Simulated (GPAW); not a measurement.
An input for GPAW 26.7.0 (TlCl (honeycomb monolayer)):

```python
import json
import numpy as np
from gpaw.mpi import world
from gpaw.response.g0w0 import G0W0

gw = G0W0('full.gpw',
    filename='gw',
    kpts=[0, 4, 6],
    bands=(8, 12),
    ecut=48,
    nbands=113,
    truncation='2D',
    integrate_gamma='sphere',
    q0_correction=True,
    frequencies={'type': 'nonlinear', 'domega0': 0.15, 'omega2': 15.0},
    eta=0.1,
    nblocksmax=True)
gw.calculate()
res = {mode: {k: v for k, v in r.items() if k != 'sigma_eskwn'}
       for mode, r in gw.all_results.items()}

if world.rank == 0:
    with open('result.json', 'w') as f:
        json.dump(res, f, default=lambda x: x.tolist())
```

```sh
mpirun -n 4 gpaw python run.py
```

The stored states that it reads are on a 6×6×1 mesh. The cell holds 2 atoms: 1 Tl and 1 Cl. Its edges and angles: a = 3.901 Å, b = 3.901 Å, c = 11.400 Å, α = 90.0°, β = 90.0°, γ = 120.0°. Vacuum lies along c.

How long will it take on 4 MPI ranks of Intel Xeon Platinum 8488C (Sapphire Rapids), shared host, and how much memory?

It took 27 s; on shared hardware allow 13 s to 54 s. Peak host memory was 1.5 GiB.

The screening grows as filled bands × empty bands × pairs of k points, times the square of the screening basis for the matrix.

[Paths, hosts, dates, memory and timing lines, banners, echoed tables and standing remarks are left out of the program output.]

[Logs are printed without paths, hosts, clocks, repeated set-up lines and the standing remarks that a program may print on its own settings, such as how far it seeks lower states.]

[Runs of the session that timed out or met a known fault of the program may be left out.]

[Hosts, paths, dates, database ids (printed as entryN), source tags and the programs' standing remarks are cut or masked in the printed files.]
